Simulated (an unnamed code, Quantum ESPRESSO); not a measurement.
**Computing U for Zr and Ni in Zr3NiO8 in the doped fluorite structure**

Aim: a Hubbard U for Zr and Ni in Zr3NiO8 in the doped fluorite structure from linear response.

Main program and level: Quantum ESPRESSO 7.5; functionals named at each step; plane waves, U on orthogonalised atomic orbitals unless named otherwise, collinear spin, no spin–orbit coupling.

### Step 1. Starting point

Symmetry: Pm-3m, No. 221, cubic system. Conventional cell: a = 5.011 Å, b = 5.011 Å, c = 5.011 Å, α = 90.00°, β = 90.00°, γ = 90.00°. Nearest to Ni lie 8 O at 2.15 Å. Zr has 8 O at 2.18 Å nearest. Nearest to O lie 1 Ni at 2.15 Å and 3 Zr at 2.18 Å. doped fluorite prototype, lattice typed by the model. Farther neighbours and most contacts between anions are not listed.

As a file:

```cif
data_structure
_symmetry_space_group_name_H-M 'P 1'
_symmetry_Int_Tables_number 1
_cell_length_a 5.0109
_cell_length_b 5.0109
_cell_length_c 5.0109
_cell_angle_alpha 90.000
_cell_angle_beta 90.000
_cell_angle_gamma 90.000
_cell_volume 125.82
loop_
_atom_site_label
_atom_site_type_symbol
_atom_site_fract_x
_atom_site_fract_y
_atom_site_fract_z
_atom_site_occupancy
Ni1 Ni 0.00000 0.00000 0.00000 1
Zr2 Zr 0.00000 0.50000 0.50000 1
Zr3 Zr 0.50000 0.00000 0.50000 1
Zr4 Zr 0.50000 0.50000 0.00000 1
O5 O 0.24775 0.24775 0.24775 1
O6 O 0.75225 0.75225 0.24775 1
O7 O 0.75225 0.24775 0.75225 1
O8 O 0.24775 0.75225 0.75225 1
O9 O 0.24775 0.24775 0.75225 1
O10 O 0.75225 0.75225 0.75225 1
O11 O 0.24775 0.75225 0.24775 1
O12 O 0.75225 0.24775 0.24775 1
```

This cell was built for the study (doped fluorite prototype, lattice typed by the model), not taken from an experiment.

The cell was relaxed beforehand in the unnamed code under PBEsol, from parallel moments.

### Step 2. The magnetic state

The response depends on the magnetic state, so a state is chosen first, with a typed U.

One start converged, under PBEsol with U = 2.7 eV on Zr d and U = 5.4 eV on Ni d, ortho-atomic projectors, Quantum ESPRESSO with GBRV potentials.

The input, pw.in:

```
&control
  calculation = 'scf'
  prefix = 'pw'
  outdir = './tmp/'
  pseudo_dir = './pseudo/'
  verbosity = 'low'
/
&system
  ibrav = 0
  nat = 12
  ntyp = 3
  ecutwfc = 45
  ecutrho = 360
  nbnd = 64
  occupations = 'smearing'
  smearing = 'fd'
  degauss = 0.00367493
  nspin = 2
  starting_magnetization(2) = 0.1111
/
&electrons
  conv_thr = 3.0e-08
  electron_maxstep = 120
  mixing_beta = 0.3
  mixing_mode = 'plain'
/
ATOMIC_SPECIES
  Zr 91.2240 Zr.upf
  Ni 58.6934 Ni.upf
  O 15.9990 O.upf
CELL_PARAMETERS angstrom
  5.01089935 0.00000000 0.00000000
  0.00000000 5.01089935 0.00000000
  0.00000000 0.00000000 5.01089935
ATOMIC_POSITIONS crystal
  Zr 0.00000000 0.50000000 0.50000000
  Zr 0.50000000 0.00000000 0.50000000
  Zr 0.50000000 0.50000000 0.00000000
  Ni 0.00000000 0.00000000 0.00000000
  O 0.24775256 0.24775256 0.24775256
  O 0.75224744 0.75224744 0.24775256
  O 0.75224744 0.24775256 0.75224744
  O 0.24775256 0.75224744 0.75224744
  O 0.24775256 0.24775256 0.75224744
  O 0.75224744 0.75224744 0.75224744
  O 0.24775256 0.75224744 0.24775256
  O 0.75224744 0.24775256 0.24775256
K_POINTS automatic
  4 4 4 0 0 0
HUBBARD {ortho-atomic}
U Zr-4d 2.7
U Ni-3d 5.4
```

Command:

```
> OMP_NUM_THREADS=1 mpirun -n 16 pw.x -nk 16 -in pw.in > pw.out
```

The log of the run:

```text
Program PWSCF v.7.5 starts
[...]
unit-cell volume          =     849.0703 (a.u.)^3
     number of atoms/cell      =           12
[...]
number of electrons       =       102.00
     number of Kohn-Sham states=           64
     kinetic-energy cutoff     =      45.0000  Ry
     charge density cutoff     =     360.0000  Ry
     scf convergence threshold =      3.0E-08
[...]
Exchange-correlation= SLA  PW   PSX  PSC
[...]
Hubbard projectors: ortho-atomic
     Hubbard parameters of DFT+U (Dudarev formulation) in eV:
[...]
atomic species   magnetization
[...]
48 Sym. Ops., with inversion, found
[...]
number of k points=    10  Fermi-Dirac smearing, width (Ry)=  0.0037
[...]
Number of occupied Hubbard levels =   14.0000
     Atomic wfc used for Hubbard projectors are orthogonalized
[...]
iteration #  1     ecut=    45.00 Ry     beta= 0.30
[...]
Number of occupied Hubbard levels =   10.2839
[...]
total energy              =    -897.17636277 Ry
     estimated scf accuracy    <       7.07308209 Ry
     total magnetization       =     4.00 Bohr mag/cell
     absolute magnetization    =     4.00 Bohr mag/cell
     iteration #  2     ecut=    45.00 Ry     beta= 0.30
[...]
total energy              =    -897.97840882 Ry
     estimated scf accuracy    <       7.86537247 Ry
[...]
k =-0.5000-0.5000-0.5000 (  4272 PWs)   bands (ev):
[...]
------ SPIN DOWN ----------
[...]
k = 0.0000 0.0000-0.5000 (  4292 PWs)   bands (ev):
[...]
k = 0.0000 0.2500 0.2500 (  4342 PWs)   bands (ev):
[...]
k = 0.0000 0.2500-0.5000 (  4326 PWs)   bands (ev):
[...]
k = 0.0000-0.5000-0.5000 (  4324 PWs)   bands (ev):
[...]
k = 0.2500 0.2500 0.2500 (  4347 PWs)   bands (ev):
[...]
k = 0.2500 0.2500-0.5000 (  4324 PWs)   bands (ev):
[...]
k = 0.2500-0.5000-0.5000 (  4336 PWs)   bands (ev):
[...]
k =-0.5000-0.5000-0.5000 (  4272 PWs)   bands (ev):
[...]
10.2376  10.2376  12.4823  12.4823  12.4823  16.6460  16.6460  16.6460
    16.9064  16.9064  16.9064  18.5481  19.4672  19.4672  19.4672  20.2975
     the Fermi energy is    11.7140 ev
!    total energy              =    -898.74652428 Ry
     estimated scf accuracy    <          8.5E-09 Ry
     smearing contrib. (-TS)   =      -0.00289114 Ry
     internal energy E=F+TS    =    -898.74363314 Ry
     The total energy is F=E-TS. E is the sum of the following terms:
     one-electron contribution =    -348.95960122 Ry
     hartree contribution      =     236.44772196 Ry
     xc contribution           =    -146.14917868 Ry
     ewald contribution        =    -640.69947218 Ry
     Hubbard energy            =       0.61689698 Ry
     total magnetization       =     2.58 Bohr mag/cell
     absolute magnetization    =     2.68 Bohr mag/cell
     convergence has been achieved in  14 iterations
=------------------------------------------------------------------------------=
   JOB DONE.
=------------------------------------------------------------------------------=
```

Elapsed: 54 s, on 16 MPI ranks of Arm Neoverse N1, shared host; peak memory 2.6 GiB.

Spin moment in the sphere by atom:

```csv
atom,spin moment in the sphere (μB)
Ni1,1.91
Zr2,0.00
Zr3,0.00
Zr4,0.00
O5,0.07
O6,0.07
O7,0.07
O8,0.07
O9,0.07
O10,0.07
O11,0.07
O12,0.07
```

### Step 3. Reference state for the response (PBEsol, q = 0 alone, QE, GBRV)

The response needs a tightly converged ground state with the Hubbard machinery on and a vanishing or chosen U.

The potential files are GBRV's for PBEsol; pw.x takes the functional from them.

pw.in, as its differences from that of step 2:

```diff
@@ -14,2 +14,3 @@
   nbnd = 64
+  force_symmorphic = .true.
   occupations = 'smearing'
@@ -18,6 +19,6 @@
   nspin = 2
-  starting_magnetization(2) = 0.1111
+  starting_magnetization(2) = 0.1167
 /
 &electrons
-  conv_thr = 3.0e-08
+  conv_thr = 3.0e-11
   electron_maxstep = 120
@@ -50,3 +51,3 @@
 HUBBARD {ortho-atomic}
-U Zr-4d 2.7
-U Ni-3d 5.4
+U Zr-4d 1e-08
+U Ni-3d 1e-08
```

The log of the run:

```text
[banner, memory and clock lines left out]
Program PWSCF v.7.5 starts
[...]
unit-cell volume          =     849.0703 (a.u.)^3
     number of atoms/cell      =           12
[...]
number of electrons       =       102.00
     number of Kohn-Sham states=           64
     kinetic-energy cutoff     =      45.0000  Ry
     charge density cutoff     =     360.0000  Ry
     scf convergence threshold =      3.0E-11
[...]
Exchange-correlation= SLA  PW   PSX  PSC
[...]
Hubbard projectors: ortho-atomic
     Hubbard parameters of DFT+U (Dudarev formulation) in eV:
[...]
atomic species   magnetization
[...]
48 Sym. Ops., with inversion, found
[...]
number of k points=    10  Fermi-Dirac smearing, width (Ry)=  0.0037
[...]
Number of occupied Hubbard levels =   14.0000
     Atomic wfc used for Hubbard projectors are orthogonalized
[...]
iteration #  1     ecut=    45.00 Ry     beta= 0.30
[...]
Number of occupied Hubbard levels =   10.5126
[...]
total energy              =    -897.67711230 Ry
     estimated scf accuracy    <       7.10378796 Ry
     total magnetization       =     4.00 Bohr mag/cell
     absolute magnetization    =     4.00 Bohr mag/cell
     iteration #  2     ecut=    45.00 Ry     beta= 0.30
[...]
total energy              =    -898.84634399 Ry
     estimated scf accuracy    <       7.88994409 Ry
[...]
k = 0.2500 0.2500-0.5000 (  4324 PWs)   bands (ev):
[...]
k = 0.2500-0.5000-0.5000 (  4336 PWs)   bands (ev):
[...]
k =-0.5000-0.5000-0.5000 (  4272 PWs)   bands (ev):
[...]
------ SPIN DOWN ----------
[...]
k = 0.0000 0.0000-0.5000 (  4292 PWs)   bands (ev):
[...]
k = 0.0000 0.2500 0.2500 (  4342 PWs)   bands (ev):
[...]
k = 0.0000 0.2500-0.5000 (  4326 PWs)   bands (ev):
[...]
k = 0.0000-0.5000-0.5000 (  4324 PWs)   bands (ev):
[...]
k = 0.2500 0.2500 0.2500 (  4347 PWs)   bands (ev):
[...]
k = 0.2500 0.2500-0.5000 (  4324 PWs)   bands (ev):
[...]
k = 0.2500-0.5000-0.5000 (  4336 PWs)   bands (ev):
[...]
k =-0.5000-0.5000-0.5000 (  4272 PWs)   bands (ev):
[...]
10.6622  10.6622  11.7843  11.7843  11.7843  15.8656  15.8656  15.8656
    16.1562  16.1562  16.1562  18.2352  19.0897  19.0897  19.0897  20.1199
     the Fermi energy is    11.6560 ev
!    total energy              =    -899.39002842 Ry
     estimated scf accuracy    <          2.3E-11 Ry
     smearing contrib. (-TS)   =      -0.00225462 Ry
     internal energy E=F+TS    =    -899.38777380 Ry
     The total energy is F=E-TS. E is the sum of the following terms:
     one-electron contribution =    -349.23246567 Ry
     hartree contribution      =     236.58173205 Ry
     xc contribution           =    -146.03756801 Ry
     ewald contribution        =    -640.69947218 Ry
     Hubbard energy            =       0.00000000 Ry
     total magnetization       =     2.08 Bohr mag/cell
     absolute magnetization    =     2.16 Bohr mag/cell
     convergence has been achieved in  19 iterations
```

It took 71 s on 16 MPI ranks; peak memory 2.4 GiB.

Numbers from this step:

* net moment: 2.08 μB
* final state: ferromagnetic
* largest moment: 1.454 μB

The largest moment is 1.45 μB here against 1.91 μB in the state chosen above, so the response is measured on a state that differs from it.

### Step 4. PBEsol, q = 0 alone, QE, GBRV

The cheapest recipe shifts the site in the one cell. hp.x does this by perturbation theory on a saved ground state with a vanishing U.

The input, hp.in:

```
&inputhp
  prefix = 'pw'
  outdir = './tmp/'
  nq1 = 1, nq2 = 1, nq3 = 1
  conv_thr_chi = 1.0e-06
  iverbosity = 2
/
```

Command:

```
> OMP_NUM_THREADS=1 mpirun -n 16 hp.x -nk 16 -in hp.in > hp.out
```

The log of the run:

```text
[banner, memory and clock lines left out]
Program HP v.7.5 starts
[...]
Calculation of Hubbard parameters using the HP code based on DFPT
[...]
Exchange-correlation= PBESOL
[...]
unit-cell volume          =      849.0703 (a.u.)^3
     number of atoms/cell      =            12
[...]
Input Hubbard parameters (in eV):
[...]
The grid of q-points ( 1, 1, 1)  (  1 q-points ) :
[...]
Calculation for q #   1 = (   0.0000000   0.0000000   0.0000000 )
[...]
unit-cell volume          =     849.0703 (a.u.)^3
     number of atoms/cell      =           12
[...]
number of electrons       =       102.00
     number of Kohn-Sham states=           64
     kinetic-energy cutoff     =      45.0000  Ry
     charge density cutoff     =     360.0000  Ry
     Exchange-correlation= PBESOL
[...]
Hubbard projectors: ortho-atomic
     Hubbard parameters of DFT+U (Dudarev formulation) in eV:
[...]
atomic species   magnetization
[...]
16 Sym. Ops., with inversion, found
[...]
number of k points=    18  Fermi-Dirac smearing, width (Ry)=  0.0037
[...]
Number of occupied Hubbard levels =   14.6602
     Atomic wfc used for Hubbard projectors are orthogonalized
[...]
G cutoff =  817.6583  (  97713 G-vectors)     FFT grid: ( 60, 60, 60)
     G cutoff =  408.8292  (  34505 G-vectors)  smooth grid: ( 45, 45, 45)
[...]
Atomic wfc used for the projector on the Hubbard manifold are orthogonalized
[...]
atom #  4   q point #   1   iter #   1
[...]
chi:   1  -0.0043217593
      chi:   2  -0.0043217593
      chi:   3  -0.0043217593
      chi:   4  -0.7986784130
[...]
atom #  4   q point #   1   iter #   2
[...]
chi:   1   0.0202398473   residue:    0.0245616066
      chi:   2   0.0202398473   residue:    0.0245616066
      chi:   3   0.0202398473   residue:    0.0245616066
      chi:   4   2.9265661256   residue:    3.7252445386
[...]
atom #  4   q point #   1   iter #   3
[...]
chi:   1  -0.0006960567   residue:    0.0209359040
      chi:   2  -0.0006960567   residue:    0.0209359040
[...]
atom #  4   q point #   1   iter #   4
[...]
atom #  4   q point #   1   iter #   5
[...]
atom #  4   q point #   1   iter #   6
[...]
atom #  4   q point #   1   iter #  13
[...]
atom #  4   q point #   1   iter #  14
[...]
atom #  4   q point #   1   iter #  15
[...]
chi:   2  -0.0011356373   residue:    0.0000001988
      chi:   3  -0.0011356373   residue:    0.0000001988
      chi:   4  -0.1177842369   residue:    0.0000002960
[...]
CONVERGENCE HAS BEEN REACHED
[...]
q #   1 =  0.000000000   0.000000000   0.000000000
     Post-processing calculation of Hubbard parameters ...
[...]
```

Wall time 15 min (16 MPI ranks); peak memory 4 GiB; 3.6 h of CPU time.

Site by site:

```csv
site,electrons,χ₀ (1/eV),χ (1/eV),U (eV)
Zr (site 1 of hp.x),2.169,-0.3008,-0.1622,2.84
Zr (site 2 of hp.x),2.169,-0.3008,-0.1622,2.84
Zr (site 3 of hp.x),2.169,-0.3008,-0.1622,2.84
Ni (site 4 of hp.x),8.153,-0.7987,-0.1178,7.24
```

For Zr the on-site elements alone give 1/χ₀ − 1/χ = 2.84 eV, and the program reports 2.84 eV from the full matrices.

Hubbard_parameters.dat:

```text
=-------------------------------------------------------------------------------=

                                 Hubbard U parameters:

       site n.  type  label  spin  new_type  new_label  manifold  Hubbard U (eV)
         1        1   Zr       0      1         Zr         4d       2.8438
         2        1   Zr       0      1         Zr         4d       2.8438
         3        1   Zr       0      1         Zr         4d       2.8438
         4        2   Ni       1      2         Ni         3d       7.2395

  =-------------------------------------------------------------------------------=

          chi0 matrix :
   -0.300845    0.007672    0.007672   -0.004322

    0.007672   -0.300845    0.007672   -0.004322

    0.007672    0.007672   -0.300845   -0.004322

   -0.004322   -0.004322   -0.004322   -0.798678

          chi matrix :
   -0.162165    0.003365    0.003365   -0.001135

    0.003365   -0.162165    0.003365   -0.001135

    0.003365    0.003365   -0.162165   -0.001135

   -0.001135   -0.001135   -0.001135   -0.117784

        chi0^{-1} matrix :
   -3.328698   -0.087382   -0.087382    0.018959

   -0.087382   -3.328698   -0.087382    0.018959

   -0.087382   -0.087382   -3.328698    0.018959

    0.018959    0.018959    0.018959   -1.252376

        chi^{-1} matrix :
   -6.172449   -0.131239   -0.131239    0.062030

   -0.131239   -6.172449   -0.131239    0.062030

   -0.131239   -0.131239   -6.172449    0.062030

    0.062030    0.062030    0.062030   -8.491894

         Hubbard matrix :
    2.843751    0.043857    0.043857   -0.043071

    0.043857    2.843751    0.043857   -0.043071

    0.043857    0.043857    2.843751   -0.043071

   -0.043071   -0.043071   -0.043071    7.239518
```

U on Zr is 2.84 eV. All images of the site are shifted together here, so the value is not converged.

The response is measured on a state that is ferromagnetic, 1.5 μB.

### Step 5. SCF at the computed U (PBEsol+U (2.84/7.24 eV, computed), QE, GBRV)

A last run at the computed value shows what it does to the state.

pw.in, as its differences from that of step 3:

```diff
@@ -14,3 +14,2 @@
   nbnd = 64
-  force_symmorphic = .true.
   occupations = 'smearing'
@@ -22,3 +21,3 @@
 &electrons
-  conv_thr = 3.0e-11
+  conv_thr = 3.0e-08
   electron_maxstep = 120
@@ -51,3 +50,3 @@
 HUBBARD {ortho-atomic}
-U Zr-4d 1e-08
-U Ni-3d 1e-08
+U Zr-4d 2.84
+U Ni-3d 7.24
```

Command:

```
> OMP_NUM_THREADS=1 mpirun -n 16 pw.x -nk 16 -in pw.in > pw.out
```

The log of the run:

```text
[banner, memory and clock lines left out]
Program PWSCF v.7.5 starts
[...]
unit-cell volume          =     849.0703 (a.u.)^3
     number of atoms/cell      =           12
[...]
number of electrons       =       102.00
     number of Kohn-Sham states=           64
     kinetic-energy cutoff     =      45.0000  Ry
     charge density cutoff     =     360.0000  Ry
[...]
The total energy is F=E-TS. E is the sum of the following terms:
     one-electron contribution =    -348.69874507 Ry
     hartree contribution      =     236.19611314 Ry
     xc contribution           =    -146.14993988 Ry
     ewald contribution        =    -640.69947218 Ry
     Hubbard energy            =       0.68154653 Ry
     total magnetization       =     2.63 Bohr mag/cell
     absolute magnetization    =     2.73 Bohr mag/cell
     convergence has been achieved in  14 iterations
[key lines of the parts left out:]
!    total energy              =    -898.67348350 Ry
the Fermi energy is    11.7183 ev
```

Wall time 55 s (16 MPI ranks); peak memory 2.4 GiB; 14 min of CPU time.

Read from the output:

```yaml
net_moment: 2.63 μB
final_state: ferromagnetic
largest_moment: 1.982 μB
```

### Step 6. Reference state for the response (PBEsol, q-mesh 2×2×2, with V, QE, GBRV)

The response needs a tightly converged ground state with the Hubbard machinery on and a vanishing or chosen U.

pw.in, as its differences from that of step 5:

```diff
@@ -14,2 +14,3 @@
   nbnd = 64
+  force_symmorphic = .true.
   occupations = 'smearing'
@@ -21,3 +22,3 @@
 &electrons
-  conv_thr = 3.0e-08
+  conv_thr = 3.0e-11
   electron_maxstep = 120
@@ -50,3 +51,13 @@
 HUBBARD {ortho-atomic}
-U Zr-4d 2.84
-U Ni-3d 7.24
+V Zr-4d Zr-4d 1 1 1e-08
+V Zr-4d Zr-4d 2 2 1e-08
+V Zr-4d Zr-4d 3 3 1e-08
+V Ni-3d Ni-3d 4 4 1e-08
+V O-2p O-2p 5 5 1e-08
+V O-2p O-2p 6 6 1e-08
+V O-2p O-2p 7 7 1e-08
+V O-2p O-2p 8 8 1e-08
+V O-2p O-2p 9 9 1e-08
+V O-2p O-2p 10 10 1e-08
+V O-2p O-2p 11 11 1e-08
+V O-2p O-2p 12 12 1e-08
```

The log of the run:

```text
[banner, memory and clock lines left out]
Program PWSCF v.7.5 starts
[...]
unit-cell volume          =     849.0703 (a.u.)^3
     number of atoms/cell      =           12
[...]
number of electrons       =       102.00
     number of Kohn-Sham states=           64
     kinetic-energy cutoff     =      45.0000  Ry
     charge density cutoff     =     360.0000  Ry
     scf convergence threshold =      3.0E-11
[...]
estimated scf accuracy    <          2.3E-11 Ry
[...]
one-electron contribution =    -349.23246565 Ry
     hartree contribution      =     236.58173204 Ry
     xc contribution           =    -146.03756801 Ry
     ewald contribution        =    -640.69947218 Ry
     Hubbard energy            =       0.00000001 Ry
     total magnetization       =     2.08 Bohr mag/cell
     absolute magnetization    =     2.16 Bohr mag/cell
     convergence has been achieved in  19 iterations
[...]
[key lines of the parts left out:]
!    total energy              =    -899.39002842 Ry
```

Run time: 79 s. Hardware: 16 MPI ranks; peak memory 2.6 GiB.

Read from the output:

| Property | Result |
| --- | --- |
| net moment | 2.08 μB |
| final state | ferromagnetic |
| largest moment | 1.454 μB |

The largest moment is 1.45 μB here against 1.91 μB in the state chosen above, so the response is measured on a state that differs from it.

(Part 1 of 2 ends here.)

[Logs and program files are shortened in this print: banners, set-up blocks, solver, clock and traceback lines can be left out without a mark of their own.]

[Logs are printed without paths, hosts, clocks, repeated set-up lines and the standing remarks that a program may print on its own settings, such as how far it seeks lower states.]

[Hosts, paths, dates, database ids (printed as entryN), source tags and the programs' standing remarks are cut or masked in the printed files.]

[Where a cell is said to come from a database of computed structures, the database is the Materials Project.]
